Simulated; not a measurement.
An input for the program (GaAs (honeycomb monolayer)):

```yaml
crystal:
  lattice:
    - [4.0434596899, 0.0, 0.0]
    - [-2.021729845, 3.5017388106, 0.0]
    - [0.0, 0.0, 24.4]
  atoms:
    - { symbol: Ga, position: [0.3333333333, 0.6666666667, 0.4880720305] }
    - { symbol: As, position: [0.6666666667, 0.3333333333, 0.5119279695] }
  periodic: [true, true, false]
kpoints:
  mp_grid: { grid: [3, 3, 1] }
  band_path:
    path: [[0.0, 0.0, 0.0], [0.5, 0.0, 0.0], [0.3333333333, 0.3333333333, 0.0]]
    npoints: 1
hamiltonian:
  xc: hse06
  pseudopotentials: { kind: paw, paw: { folder: soft_1 } }
scf:
  occupations: { method: fixed }
  n_extra_bands: 4
  convergence: { dr2_threshold: 1.0e-10 }
output:
  eigenvalues: true
  write_density: true
  write_potential: true
  elf: true
  volumetric_format: npy
```

```sh
dft run input.yaml --threads 4 --pin off --max-ram 17510MiB --backend cpu --events-out ev --progress --plain --runs-dir out
```

Q: How long will it take on 4 threads of Arm Neoverse V1, shared host, and how much memory?

It took 22 s; on shared hardware allow 11 s to 44 s. Peak host memory was 0.96 GiB. The sizes that set the cost: 6789 plane waves a state, 3 irreducible k points and 21 SCF cycles.

Exact exchange couples every pair of k points and filled bands, so it costs far more than a semilocal run.

[Paths, hosts, dates, memory and timing lines, banners, echoed tables and standing remarks are left out of the program output.]

[Logs are printed without paths, hosts, clocks, repeated set-up lines and the standing remarks that a program may print on its own settings, such as how far it seeks lower states.]

[Runs of the session that timed out or met a known fault of the program may be left out.]

[Cells called generated may have been cut or substituted from an entry of the Crystallography Open Database or the Materials Project.]

[Hosts, paths, dates, database ids (printed as entryN), source tags and the programs' standing remarks are cut or masked in the printed files.]
